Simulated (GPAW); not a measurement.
Consider zinc-blende (GaAs)1-x(GaP)x, x = 0.875.

```cif
data_structure
_symmetry_space_group_name_H-M 'P 1'
_symmetry_Int_Tables_number 1
_cell_length_a 7.7446
_cell_length_b 7.7446
_cell_length_c 7.7446
_cell_angle_alpha 60.000
_cell_angle_beta 60.000
_cell_angle_gamma 60.000
_cell_volume 328.46
loop_
_atom_site_label
_atom_site_type_symbol
_atom_site_fract_x
_atom_site_fract_y
_atom_site_fract_z
_atom_site_occupancy
Ga1 Ga 0.99920 0.99880 0.99786 1
As2 As 0.12565 0.12502 0.12650 1
Ga3 Ga 0.99756 0.99727 0.50814 1
P4 P 0.12510 0.12581 0.62488 1
Ga5 Ga 0.99795 0.50622 0.99835 1
P6 P 0.12625 0.62561 0.12375 1
Ga7 Ga 0.00065 0.50114 0.49860 1
P8 P 0.12581 0.62433 0.62519 1
Ga9 Ga 0.50706 0.99912 0.99808 1
P10 P 0.62619 0.12440 0.12667 1
Ga11 Ga 0.49991 0.99784 0.50187 1
P12 P 0.62477 0.12487 0.62515 1
Ga13 Ga 0.50119 0.49924 0.00040 1
P14 P 0.62499 0.62599 0.12482 1
Ga15 Ga 0.50085 0.49990 0.49977 1
P16 P 0.62602 0.62336 0.62571 1
```

Absorber: atom 1, with 3 P at 2.36 Å and 1 As at 2.41 Å (tetrahedral). Method: GPAW, LDA, excited-electron core hole (neutral cell), 16-atom cell with 7.7 Å between holes, 4×4×4 k points, dipole transitions, Gaussian full width 1.82 eV up to 4 eV, rising linearly to 3.5 eV at 25 eV.

Where do the maxima of the Ga K edge fall?

Main maxima up to 25 eV above the zero (height): 4.0 eV (1.73), 7.6 eV (0.98) and 11.6 eV (1.14). A K edge sees empty p states on the absorber. 

The Ga K spectrum (energy from the bottom of the conduction band, which holds the excited electron; intensity scaled to a mean of 1 over the first 20 eV):

```tsv
E (eV)	intensity
-2.0	0.00
-1.0	0.01
0.0	0.14
1.0	0.53
2.0	0.99
3.0	1.45
4.0	1.73
5.0	1.38
6.0	1.00
7.0	0.96
8.0	0.96
9.0	0.89
10.0	0.98
11.0	1.11
12.0	1.13
13.0	1.06
14.0	1.00
15.0	0.91
16.0	0.84
17.0	0.84
18.0	0.85
19.0	0.80
20.0	0.78
21.0	0.79
22.0	0.78
23.0	0.73
24.0	0.70
25.0	0.71
26.0	0.75
```

The script folds with a Gaussian, whereas the core hole's own line is a Lorentzian, so the onset is too steep and the first peak too high. Lifetime broadening is put in by hand, and intensities beyond about 20 eV depend on it and on the partial waves; weight that the partial waves miss at high energy is lost.

Run times and hardware (GPAW, LDA, Ga8AsP7, 16 atoms, k-mesh 3×3×3, cutoff 400 eV), all on 4 MPI ranks of Arm Neoverse V1, shared host:

| run | spectrum's k-mesh | empty bands | core hole | wall time |
| --- | --- | --- | --- | --- |
| SCF | – | – | – | 34 s |
| core-level spectrum | 4×4×4 | 168 | XCH | 4.6 min |

[Banner, clock and machine lines of the logs are left out without a mark of their own.]

[Logs are printed without paths, hosts, clocks, repeated set-up lines and the standing remarks that a program may print on its own settings, such as how far it seeks lower states.]

[Hosts, paths, dates, database ids (printed as entryN), source tags and the programs' standing remarks are cut or masked in the printed files.]

[Lists of maxima count a maximum above −3 eV only where it reaches 4 % of the highest in the window and stands out from its surroundings by 2 % of it (1.5 % where it reaches 55 %); shoulders and weaker maxima are passed over, and of the rest the first, up to two pre-edge ones and the few strongest are named.]
